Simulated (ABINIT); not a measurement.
Computed results, one entry a study.

```json
{"subject": "CdSi3 (Pm-3m): zone-centre phonons", "lattice_ang": [[4.0512, 0.0, 0.0], [0.0, 4.0512, 0.0], [0.0, 0.0, 4.0512]], "atoms": [["Cd", 0.0, 0.0, 0.0], ["Si", 0.0, 0.5, 0.5], ["Si", 0.5, 0.0, 0.5], ["Si", 0.5, 0.5, 0.0]], "method": "DFT LDA, scalar-relativistic, plane waves, JTH PAW pseudopotentials", "program": "ABINIT 10.8.3", "settings_of_one_run": "cutoff 18 Ha, 6×6×6 k-mesh, nonlocal form spherical harmonics, Gaussian occupations, smearing width 0.01 Ha, q point (0, 0, 0), tolvrs 1.00e-10", "notes": "The structure was built from a prototype and need not be the compound’s stable phase. In a metal the frequencies hang on the k mesh and the smearing, most of all near Kohn anomalies.", "results": {"space_group_after_relaxation": "Pm-3m", "volume_per_atom": "16.6 Å³", "highest_optical_zone_centre_mode_no_lo_to_term": "201.5 cm⁻¹", "lowest_optical_zone_centre_mode": "-167.0 cm⁻¹", "imaginary_optical_modes_at_the_zone_centre_no_q_mesh_in_this_session": "yes"}}
```

Measured cost of this study's runs, whether or not they are used above (ABINIT, LDA, CdSi3, 4 atoms), on shared hosts:

| run | k-mesh | cutoff | hardware | wall time |
| --- | --- | --- | --- | --- |
| single point | 4×4×4 | 18 Ha | 4 MPI ranks of Arm Neoverse V1 | 7.1 s |
| relax cell and atoms | 4×4×4 | 20 Ha | 4 MPI ranks of Arm Neoverse V1 | 23 s |
| relax cell and atoms | 6×6×6 | 24 Ha | 4 MPI ranks of Arm Neoverse V1 | 1.9 min |
| single point | 6×6×6 | 18 Ha | 4 MPI ranks of Arm Neoverse V1 | 19 s |
| zone-centre linear response | 6×6×6 | 18 Ha | 4 MPI ranks of Arm Neoverse V1 | 2.2 min |
| zone-centre analysis | 6×6×6 | 18 Ha | 1 thread of Arm Neoverse V1 | 0.49 s |

Each time is that of one step. Some steps read the files of earlier runs, which need not all be listed here.

[Host names and launcher messages were left out of these logs when they were recorded.]

[Logs are printed without paths, hosts, clocks, repeated set-up lines and the standing remarks that a program may print on its own settings, such as how far it seeks lower states.]

[Hosts, paths, dates, database ids (printed as entryN), source tags and the programs' standing remarks are cut or masked in the printed files.]
